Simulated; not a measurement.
# SnSe (model cell, started as zinc blende), mode at q = (0, -0.5, -0.5) of 57.8i cm⁻¹, pattern of space group no. 20: energy from the parent against largest atomic shift, fitted and tested on a withheld row

System: SnSe (model cell, started as zinc blende), mode at q = (0, -0.5, -0.5) of 57.8i cm⁻¹, pattern of space group no. 20, 2 Sn and 2 Se in the cell. Cell as run: a = 4.709, b = 4.709, c = 6.659 Å, angles 90.0, 90.0, 90.0°, 4 atoms. From the study “SnSe (model cell, started as zinc blende): a soft mode frozen in”.

Method: DFT PBEsol, scalar-relativistic, plane waves, PAW. Settings shared by all rows: cutoff 420 eV, Methfessel-Paxton occupations, smearing width 0.15 eV. Each path keeps the symmetry of its pattern, so a lower phase may lie along a pattern not tried. Spin-orbit coupling is left out, which can matter for the heavy elements here. A phonon run warned that its eigensolver left some bands unconverged in a pass. The starting cell was built on a prototype and not taken from a measurement, so the phase need not exist.

Computed values, one withheld:

```tsv
largest atomic shift (Å)	energy from the parent (meV/atom)
0	0.00
0.04	-0.37
0.08	-1.47
0.14	-4.14
0.22	-8.23
0.32	?
0.45	-10.12
0.6	5.93
```

Q: Fit the rows given and predict the energy from the parent at largest atomic shift = 0.32 Å.

**Law.** Measured from the parent, where it is zero, the energy is expanded in even powers of the amplitude, as for a mode whose two signs are alike. In symbols, E = c2 u² + c4 u⁴ + c6 u⁶, with energy from the parent in meV/atom.

**Fit.** Least squares on 6 rows gives c2 = -222.672, c4 = 1095.75 and c6 = -1198.53.

```tsv
largest atomic shift (Å)	computed	fit	computed − fit
0.04	-0.37	-0.353	-0.017
0.08	-1.47	-1.381	-0.089
0.14	-4.14	-3.952	-0.188
0.22	-8.23	-8.346	0.116
0.45	-10.12	-10.111	-0.009
0.6	5.93	5.929	0.001
```

The quadratic term is negative, so the parent is unstable along this mode; the fit's minimum lies at u = 0.359 Å, 13.1 meV/atom down.

**Prediction.** At largest atomic shift = 0.32 Å the law predicts -12.599 meV/atom. The computed value is -11.92 meV/atom, 0.679 above the prediction (5.4 % of it). The row lies between fitted rows, so this is an interpolation. The miss is 7 times the rms residual of the fit, 0.098.

So the prediction fails: the law follows the fitted rows but not this one.

Wall times in the study that this comes from, which may hold more runs than are used here (PBEsol, SnSe, cutoff 420 eV), all on 4 threads of Arm Neoverse V2, shared host:

| run | atoms | k-mesh | q-mesh | runs | wall time |
| --- | --- | --- | --- | --- | --- |
| SCF | 2 | 6×6×6 | – | 1 | 1.2 s |
| cell relaxation | 2 | 10×10×10 | – | 1 | 6.4 s |
| cell relaxation | 2 | 12×12×12 | – | 1 | 7.7 s |
| SCF | 2 | 12×12×12 | – | 1 | 2.2 s |
| DFPT phonons | 2 | 12×12×12 | – | 1 | 18 s |
| DFPT phonons | 2 | 12×12×12 | 4×4×4 | 1 | 7.6 min |
| SCF | 4 | 8×8×6 | – | 17 | 5.6 to 13 s each |
| cell relaxation | 4 | 8×8×6 | – | 1 | 2.6 min |
| cell relaxation | 2 | 10×12×12 | – | 1 | 34 s |
| DFPT phonons | 2 | 10×12×12 | – | 1 | 39 s |

[Logs are printed without paths, hosts, clocks, repeated set-up lines and the standing remarks that a program may print on its own settings, such as how far it seeks lower states.]

[Hosts, paths, dates, database ids (printed as entryN), source tags and the programs' standing remarks are cut or masked in the printed files.]
